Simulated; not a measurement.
Records of electronic-structure calculations.

```cif
data_in2se3
_symmetry_space_group_name_H-M 'P 1'
_symmetry_Int_Tables_number 1
_cell_length_a 3.9867
_cell_length_b 3.9867
_cell_length_c 63.4792
_cell_angle_alpha 90.000
_cell_angle_beta 90.000
_cell_angle_gamma 120.000
_cell_volume 873.75
loop_
_atom_site_label
_atom_site_type_symbol
_atom_site_fract_x
_atom_site_fract_y
_atom_site_fract_z
_atom_site_occupancy
Se1 Se 0.00000 0.00000 0.37178 1
In2 In 0.33333 0.66667 0.39117 1
Se3 Se 0.33333 0.66667 0.43056 1
In4 In 0.66667 0.33333 0.45625 1
Se5 Se 0.00000 0.00000 0.47704 1
Se6 Se 0.66667 0.33333 0.52294 1
In7 In 0.00000 0.00000 0.54237 1
Se8 Se 0.00000 0.00000 0.58177 1
In9 In 0.33333 0.66667 0.60754 1
Se10 Se 0.66667 0.33333 0.62822 1
_calc_subject 'The alpha-In2Se3 ferroelectric layer bilayer (AB) between two gates'
_calc_method 'plane-wave DFT, LDA, built-in PAW (and 1 further level or step)'
_calc_program 'unnamed code'
_calc_settings_of_one_run 'cutoff 420 eV, 24×24×1 k-mesh, Fermi-Dirac occupations, smearing width 0.05 eV, 2 layers, stack alpha-In2Se3 ferroelectric layer bilayer (AB), gates two, opposite, displacement field 0, PAW set soft 2, distance from the layer to a gate 6 Å'
_calc_cost '9 runs, 48 min in all on 4 threads of Arm Neoverse V2, shared host (the runs of this entry)'
_calc_notes 'The program’s warnings: xc potential rough in thin density. Spin-orbit coupling is left out, which matters for the bands of elements this heavy.'
_calc_gap_with_uncharged_gates 'none'
_calc_electrostatic_distance_between_the_gates '10.4 Å'
_calc_geometric_distance_between_the_gates '28.3 Å'
_calc_gap_at_3p62_v_nm 'none'
```

[Logs are printed without paths, hosts, clocks, repeated set-up lines and the standing remarks that a program may print on its own settings, such as how far it seeks lower states.]

[Hosts, paths, dates, database ids (printed as entryN), source tags and the programs' standing remarks are cut or masked in the printed files.]

[Maps of the electrostatic potential energy from the program leave out the sawtooth potential of an applied field or a dipole correction, so their vacuum need not be flat; planar profiles and work functions include it.]
